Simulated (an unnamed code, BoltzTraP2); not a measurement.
# Band extrema and thermoelectric coefficients of SrTlI3 (invented, perovskite type), part 2 of 4

How do electrons and holes move in SrTlI3 (invented, perovskite type)? Find the band edges, their curvature and the transport coefficients against doping.

unnamed code; DFT PBEsol, scalar-relativistic, plane waves, PAW.

So far, gap on the ground-state mesh (eV): step 2 (a first look on a coarse mesh) 2.40; step 3 (relaxing cell and atoms, smearing width 0.02 eV) 2.47. The relaxed cell has a = 6.262 Å (conventional setting).

## (6) Band mesh and path

Transport needs the bands over the whole zone. They are solved at fixed density on 8×8×8 points, with empty bands.

Input file input.yaml:

```yaml
crystal:
  lattice:
    - [6.2620206224, 0.0, 0.0]
    - [0.0, 6.2620206224, 0.0]
    - [0.0, 0.0, 6.2620206224]
  atoms:
    - { symbol: Tl, position: [0.0, 0.0, 0.0] }
    - { symbol: Sr, position: [0.5, 0.5, 0.5] }
    - { symbol: I, position: [0.5, 0.5, 0.0] }
    - { symbol: I, position: [0.5, 0.0, 0.5] }
    - { symbol: I, position: [0.0, 0.5, 0.5] }
kpoints:
  mp_grid: { grid: [6, 6, 6] }
  band_path:
    path:
      - [[0.0, 0.0, 0.0], [0.0, 0.5, 0.0], [0.5, 0.5, 0.0], [0.0, 0.0, 0.0], [0.5, 0.5, 0.5], [0.0, 0.5, 0.0]]
      - [[0.5, 0.5, 0.5], [0.5, 0.5, 0.0]]
    npoints: 8
hamiltonian:
  xc: pbesol
scf:
  occupations: { method: gaussian, width: 0.01 }
  n_extra_bands: 11
output:
  eigenvalues: true
  boltztrap: { nscf_kmesh: [8, 8, 8] }
checkpoint:
  read: start.run
  write: ck
  compress: false
  write_wavefunctions: false
  write_every: 100000
```

On the command line:

```bash
> dft run input.yaml --threads 4 --pin off --max-ram 9216MiB --backend cpu --events-out ev --progress --plain --runs-dir out
```

Numbers of over 12 decimals in the logs are rounded to 6 here.

The log of the run:

```text
Warning: checkpoint.read: basis.xc_grid differs: saved 2, current 1 (points along each axis for each point of the dense box; where the key is left out runs that use forces, runs that use the stress, dielectric runs by a finite field, finite-displacement phonons, runs of phonons.displacement_patterns under a GGA or a meta-GGA, phonons by method: dfpt, dielectric runs by the response, runs on support functions, runs on [...]
[...]
Crystal: 5 atoms, lattice volume = 245.552 Å³
Basis set: ecut = 420 eV, 4801 PW (Γ)
Bands: 48, of which v1, the nominal top of the filled ones, is band 37 counted from 1 (36 counted from 0)
Symmetry: 48 space group operations
[...]
k-points: 20 of 216
[...]
SCF iter   3: F=-37090.094494 eV  HF=-37090.094494 eV  |F-HF|=1.34e-9  |Δ(HF+E_count)|=  6.98e-10  Δρ=5.57e-7  dr2=1.01e-9  ethr=3.00e-12  ⟨swp⟩=1.9  Hψ=2198  notcnv=0
SCF 1 converged in 3 iterations: F = -37090.094494 eV  dr2 = 1.01e-9
[...]
NSCF: frozen V_eff on 50 k-points
[...]
SCF converged after 3 iterations
Free energy (F): -37090.094494 eV
[...]
Internal energy: -37090.094494 eV  (E = F + TS)
E sigma→0 (E₀):  -37090.094494 eV
Fermi energy:    4.317672 eV
[...]
--- Band table (eV; the first three rows and the last of 20) ---
  k-point 0: bands = [... 33 lower, 2.4995, 2.7626, 2.7626, 2.7626, 6.7415, 6.7415, 6.7415, 7.1245, ... 7 higher]
  k-point 1: bands = [... 33 lower, 2.4676, 2.5449, 2.7261, 2.7261, 6.3214, 6.6141, 6.6141, 7.1483, ... 7 higher]
  k-point 2: bands = [... 33 lower, 2.2860, 2.4060, 2.7096, 2.7096, 5.7726, 6.4247, 6.4247, 7.1986, ... 7 higher]
  k-point 19: bands = [... 33 lower, 1.6424, 3.0827, 3.0827, 3.0827, 6.6938, 6.6938, 6.6938, 8.8202, ... 7 higher]
```

It took 7.1 s on 4 threads of Intel Xeon 6975P-C (Granite Rapids), shared host; peak memory 0.72 GiB; 27 s of CPU time.

This step gave:

```yaml
free_energy: -37090.0945 eV
```

Electronic bands along the path, in eV, zero at the Fermi level of the run; v1 is the highest filled band, c1 the lowest empty one:

```
    point     v4     v3     v2     v1    c1    c2    c3    c4
        Γ  -1.82  -1.55  -1.55  -1.55  2.42  2.42  2.42  2.81
  halfway  -1.93  -1.88  -1.61  -1.61  1.70  2.20  2.20  2.85
        X  -2.08  -1.94  -1.60  -1.60  1.24  2.02  2.02  2.91
  halfway  -2.16  -1.98  -1.83  -1.51  1.59  1.78  1.98  3.46
        M  -2.27  -2.18  -2.18  -1.24  1.57  1.96  1.96  4.25
  halfway  -1.95  -1.92  -1.77  -1.60  1.59  1.98  2.14  3.43
        Γ  -1.82  -1.55  -1.55  -1.55  2.42  2.42  2.42  2.81
  halfway  -2.37  -1.62  -1.62  -1.55  1.39  2.19  2.19  3.77
        R  -2.67  -1.24  -1.24  -1.24  2.38  2.38  2.38  4.50
  halfway  -2.44  -1.61  -1.58  -1.45  1.72  1.80  2.23  3.84
        X  -2.08  -1.94  -1.60  -1.60  1.24  2.02  2.02  2.91
jump to R  -2.67  -1.24  -1.24  -1.24  2.38  2.38  2.38  4.50
  halfway  -2.54  -1.53  -1.53  -1.24  1.95  2.11  2.11  4.48
        M  -2.27  -2.18  -2.18  -1.24  1.57  1.96  1.96  4.25
```

On this path the gap is indirect, 2.47 eV, with the valence top at R and the conduction bottom at X. The least direct gap is 2.81 eV.

## (7) Locating the extrema

An extremum need not lie on a mesh point. Small steps around each candidate give slope and curvature, and a Newton step moves towards the true extremum.

input.yaml, the sections that differ from step 6:

```yaml
kpoints:
  mp_grid: { grid: [6, 6, 6] }
output:
  eigenvalues: true
  eigenstates:
    kpoints:
      - [0.25, 0.25, 0.25]
      - [0.3125, 0.25, 0.25]
      - [0.25, 0.3125, 0.25]
      - [0.25, 0.25, 0.3125]
      - [0.294194174, 0.294194174, 0.25]
      - [0.294194174, 0.205805826, 0.25]
      - [0.294194174, 0.25, 0.294194174]
      - [0.294194174, 0.25, 0.205805826]
      - [0.25, 0.294194174, 0.294194174]
      - [0.25, 0.294194174, 0.205805826]
      - [0.1875, 0.25, 0.25]
      - [0.25, 0.1875, 0.25]
      - [0.25, 0.25, 0.1875]
      - [0.205805826, 0.205805826, 0.25]
      - [0.205805826, 0.294194174, 0.25]
      - [0.205805826, 0.25, 0.205805826]
      - [0.205805826, 0.25, 0.294194174]
      - [0.25, 0.205805826, 0.205805826]
      - [0.25, 0.205805826, 0.294194174]
# crystal, hamiltonian, scf, checkpoint: as in step 6
```

The log of the run:

```text
[...]
Crystal: 5 atoms, lattice volume = 245.552 Å³
Basis set: ecut = 420 eV, 4801 PW (Γ)
Bands: 48, of which v1, the nominal top of the filled ones, is band 37 counted from 1 (36 counted from 0)
Symmetry: 48 space group operations
[...]
k-points: 20 of 216
[...]
SCF iter   3: F=-37090.094494 eV  HF=-37090.094494 eV  |F-HF|=1.34e-9  |Δ(HF+E_count)|=  6.98e-10  Δρ=5.57e-7  dr2=1.01e-9  ethr=3.00e-12  ⟨swp⟩=1.9  Hψ=2198  notcnv=0
SCF 1 converged in 3 iterations: F = -37090.094494 eV  dr2 = 1.01e-9
[...]
SCF converged after 3 iterations
Free energy (F): -37090.094494 eV
[...]
Internal energy: -37090.094494 eV  (E = F + TS)
E sigma→0 (E₀):  -37090.094494 eV
Fermi energy:    4.317672 eV
[...]
--- Band table (eV; the first three rows and the last of 20) ---
  k-point 0: bands = [... 33 lower, 2.4995, 2.7626, 2.7626, 2.7626, 6.7415, 6.7415, 6.7415, 7.1245, ... 7 higher]
  k-point 1: bands = [... 33 lower, 2.4676, 2.5449, 2.7261, 2.7261, 6.3214, 6.6141, 6.6141, 7.1483, ... 7 higher]
  k-point 2: bands = [... 33 lower, 2.2860, 2.4060, 2.7096, 2.7096, 5.7726, 6.4247, 6.4247, 7.1986, ... 7 higher]
  k-point 19: bands = [... 33 lower, 1.6424, 3.0827, 3.0827, 3.0827, 6.6938, 6.6938, 6.6938, 8.8202, ... 7 higher]
```

The job ended after 4.2 s (4 threads; peak memory 0.71 GiB).

## (8) Locating the extrema

input.yaml, the sections that differ from step 7:

```yaml
output:
  eigenvalues: true
  eigenstates:
    kpoints:
      - [0.242948987, 0.242948987, 0.242948987]
      - [0.26378232, 0.242948987, 0.242948987]
      - [0.242948987, 0.26378232, 0.242948987]
      - [0.242948987, 0.242948987, 0.26378232]
      - [0.257680378, 0.257680378, 0.242948987]
      - [0.257680378, 0.228217595, 0.242948987]
      - [0.257680378, 0.242948987, 0.257680378]
      - [0.257680378, 0.242948987, 0.228217595]
      - [0.242948987, 0.257680378, 0.257680378]
      - [0.242948987, 0.257680378, 0.228217595]
      - [0.222115653, 0.242948987, 0.242948987]
      - [0.242948987, 0.222115653, 0.242948987]
      - [0.242948987, 0.242948987, 0.222115653]
      - [0.228217595, 0.228217595, 0.242948987]
      - [0.228217595, 0.257680378, 0.242948987]
      - [0.228217595, 0.242948987, 0.228217595]
      - [0.228217595, 0.242948987, 0.257680378]
      - [0.242948987, 0.228217595, 0.228217595]
      - [0.242948987, 0.228217595, 0.257680378]
# crystal, kpoints, hamiltonian, scf, checkpoint: as in step 7
```

The log of the run:

```text
[...]
Crystal: 5 atoms, lattice volume = 245.552 Å³
Basis set: ecut = 420 eV, 4801 PW (Γ)
Bands: 48, of which v1, the nominal top of the filled ones, is band 37 counted from 1 (36 counted from 0)
Symmetry: 48 space group operations
[...]
k-points: 20 of 216
[...]
--- Band table (eV; the first three rows and the last of 20) ---
  k-point 0: bands = [... 33 lower, 2.4995, 2.7626, 2.7626, 2.7626, 6.7415, 6.7415, 6.7415, 7.1245, ... 7 higher]
  k-point 1: bands = [... 33 lower, 2.4676, 2.5449, 2.7261, 2.7261, 6.3214, 6.6141, 6.6141, 7.1483, ... 7 higher]
  k-point 2: bands = [... 33 lower, 2.2860, 2.4060, 2.7096, 2.7096, 5.7726, 6.4247, 6.4247, 7.1986, ... 7 higher]
  k-point 19: bands = [... 33 lower, 1.6424, 3.0827, 3.0827, 3.0827, 6.6938, 6.6938, 6.6938, 8.8202, ... 7 higher]
[key lines of the parts left out:]
SCF converged after 3 iterations
Free energy (F): -37090.094494 eV
Fermi energy:    4.317672 eV
```

Wall time 4 s (4 threads); peak memory 0.72 GiB; 14 s of CPU time.

## (9) Effective masses

The curvature is taken from levels at small steps around each extremum, in 13 directions and at two step lengths.

input.yaml, the sections that differ from step 8:

```yaml
output:
  eigenvalues: true
  eigenstates:
    kpoints:
      - [0.0, 0.0, -0.5]
      - [0.007973052, 0.0, -0.5]
      - [0.0, 0.007973052, -0.5]
      - [0.0, 0.0, -0.492026948]
      - [0.005637799, 0.005637799, -0.5]
      - [0.005637799, -0.005637799, -0.5]
      - [0.005637799, 0.0, -0.494362201]
      - [0.005637799, 0.0, -0.505637799]
      [... 257 more points cut here ...]
# crystal, kpoints, hamiltonian, scf, checkpoint: as in step 8
```

The log of the run:

```text
[...]
Crystal: 5 atoms, lattice volume = 245.552 Å³
Basis set: ecut = 420 eV, 4801 PW (Γ)
Bands: 48, of which v1, the nominal top of the filled ones, is band 37 counted from 1 (36 counted from 0)
Symmetry: 48 space group operations
[...]
k-points: 20 of 216
[...]
SCF iter   3: F=-37090.094494 eV  HF=-37090.094494 eV  |F-HF|=1.34e-9  |Δ(HF+E_count)|=  6.98e-10  Δρ=5.57e-7  dr2=1.01e-9  ethr=3.00e-12  ⟨swp⟩=1.9  Hψ=2198  notcnv=0
SCF 1 converged in 3 iterations: F = -37090.094494 eV  dr2 = 1.01e-9
[...]
SCF converged after 3 iterations
Free energy (F): -37090.094494 eV
[...]
Internal energy: -37090.094494 eV  (E = F + TS)
E sigma→0 (E₀):  -37090.094494 eV
Fermi energy:    4.317672 eV
[...]
--- Band table (eV; the first three rows and the last of 20) ---
  k-point 0: bands = [... 33 lower, 2.4995, 2.7626, 2.7626, 2.7626, 6.7415, 6.7415, 6.7415, 7.1245, ... 7 higher]
  k-point 1: bands = [... 33 lower, 2.4676, 2.5449, 2.7261, 2.7261, 6.3214, 6.6141, 6.6141, 7.1483, ... 7 higher]
  k-point 2: bands = [... 33 lower, 2.2860, 2.4060, 2.7096, 2.7096, 5.7726, 6.4247, 6.4247, 7.1986, ... 7 higher]
  k-point 19: bands = [... 33 lower, 1.6424, 3.0827, 3.0827, 3.0827, 6.6938, 6.6938, 6.6938, 8.8202, ... 7 higher]
```

It took 24 s on 4 threads; peak memory 1.7 GiB.

Numbers from this step:

```yaml
gap: 2.47 eV
least_direct_gap_at_the_extrema: 2.811 eV
```

Principal masses from central differences at 0.008 and 0.03 1/Å; none where several bands meet, where no mass tensor could be fitted or where the gap at the point is too small for a parabola. Band extrema:

```
      band     point      k1      k2      k3  valleys in the zone  degeneracy  E - E_VBM (eV)  direct gap there (eV)  m1 (m_e)  m2 (m_e)  m3 (m_e)  DOS mass of one valley (m_e)  conductivity mass (m_e)  non-parabolicity (1/eV)
conduction         X       0       0    -0.5                    3           1            2.47                  2.839     0.464     0.537     0.537                         0.512                     0.51                        -
conduction  Γ-R 0.49  0.2432  0.2432  0.2432                    8           1           2.623                  2.948      0.37     0.881     0.881                          0.66                    0.603                        -
conduction         M       0    -0.5    -0.5                    3           1           2.807                  2.811     0.531     0.964     0.964                          0.79                    0.758                        -
   valence         R    -0.5    -0.5    -0.5                    1           3               0                  3.611         -         -         -                             -                        -                        -
   valence         Γ       0       0       0                    1           3         -0.3201                  3.979         -         -         -                             -                        -                        -
```

Cartesian directions of the cell. Directional masses, by row:

```
      band     point  branch from the edge  offset from the edge (eV)  m along 100 (m_e)  m along 010 (m_e)  m along 001 (m_e)  m along 110 (m_e)  m along 101 (m_e)  m along 011 (m_e)  m along 111 (m_e)
conduction         X                     1                          0              0.537              0.537              0.464              0.537              0.498              0.498              0.511
conduction  Γ-R 0.49                     1                          0              0.601              0.601              0.601              0.458              0.458              0.458               0.37
conduction         M                     1                          0              0.527              0.959              0.959              0.687              0.687              0.959               0.76
   valence         R                     1                          0                  -                  -                  -               2.27               2.27               2.27               1.72
   valence         R                     2                          0              0.797              0.797              0.797               1.21               1.21               1.21               1.03
   valence         R                     3                          0              0.797              0.797              0.797                0.8                0.8                0.8               1.03
   valence         Γ                     1                          0               1.93               1.93               1.93                1.9                1.9                1.9               1.28
   valence         Γ                     2                          0               1.93               1.93               1.93               1.09               1.09               1.09               1.28
   valence         Γ                     3                          0               0.39               0.39               0.39              0.462              0.462              0.462              0.491
```

Band alignment, in eV, zero at the valence-band maximum:

```
                     energy (eV)
       conduction X         2.47
conduction Γ-R 0.49         2.62
       conduction M         2.81
          valence R         0.00
          valence R         0.00
          valence R         0.00
          valence Γ        -0.32
          valence Γ        -0.32
          valence Γ        -0.32
```

The refined gap is 2.470 eV, within a few meV of the value on the ground-state mesh. The valence top is threefold here, which spin–orbit coupling would split.

(Part 2 of 4 ends here.)

[Launcher and loader lines and one remark on files are left out of these logs.]

[Logs are printed without paths, hosts, clocks, repeated set-up lines and the standing remarks that a program may print on its own settings, such as how far it seeks lower states.]

[Hosts, paths, dates, database ids (printed as entryN), source tags and the programs' standing remarks are cut or masked in the printed files.]
